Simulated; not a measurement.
# Calculated records

```cif
data_be2n
_symmetry_space_group_name_H-M 'R-3m:H'
_symmetry_Int_Tables_number 166
_cell_length_a 2.6476
_cell_length_b 2.6476
_cell_length_c 12.0483
_cell_angle_alpha 90.000
_cell_angle_beta 90.000
_cell_angle_gamma 120.000
_cell_volume 73.14
loop_
_atom_site_label
_atom_site_type_symbol
_atom_site_symmetry_multiplicity
_atom_site_Wyckoff_symbol
_atom_site_fract_x
_atom_site_fract_y
_atom_site_fract_z
_atom_site_occupancy
Be1 Be 6 c 0.33333 0.66667 0.93387 1
N1 N 3 a 0.00000 0.00000 0.00000 1
_calc_subject 'Be2N (built on the sites of a database entry of Ba2N): relaxing the cell for a phonon run'
_calc_method 'DFT PBEsol, scalar-relativistic, plane waves, PAW'
_calc_program 'unnamed code'
_calc_settings_of_one_run 'cutoff 420 eV, 18×18×18 k-mesh, Methfessel-Paxton occupations, smearing width 0.15 eV'
_calc_cost '4 runs, 20 s in all on 8 threads of Intel Xeon Platinum 8488C (Sapphire Rapids), shared host (the runs of this entry)'
_calc_notes 'The structure was built from a prototype and need not be the compound’s stable phase. This run has no spin polarisation although its electron count is odd. The starting cell was built on a prototype and not taken from a measurement, so the phase need not exist.'
_calc_space_group_after_relaxation_within_0p01_a 'R-3m'
_calc_lattice_constant_a '2.648 Å'
_calc_lattice_constant_b '2.648 Å'
_calc_lattice_constant_c '12.048 Å'
_calc_volume_per_atom '8.13 Å³'
```

[Logs are printed without paths, hosts, clocks, repeated set-up lines and the standing remarks that a program may print on its own settings, such as how far it seeks lower states.]

[Hosts, paths, dates, database ids (printed as entryN), source tags and the programs' standing remarks are cut or masked in the printed files.]
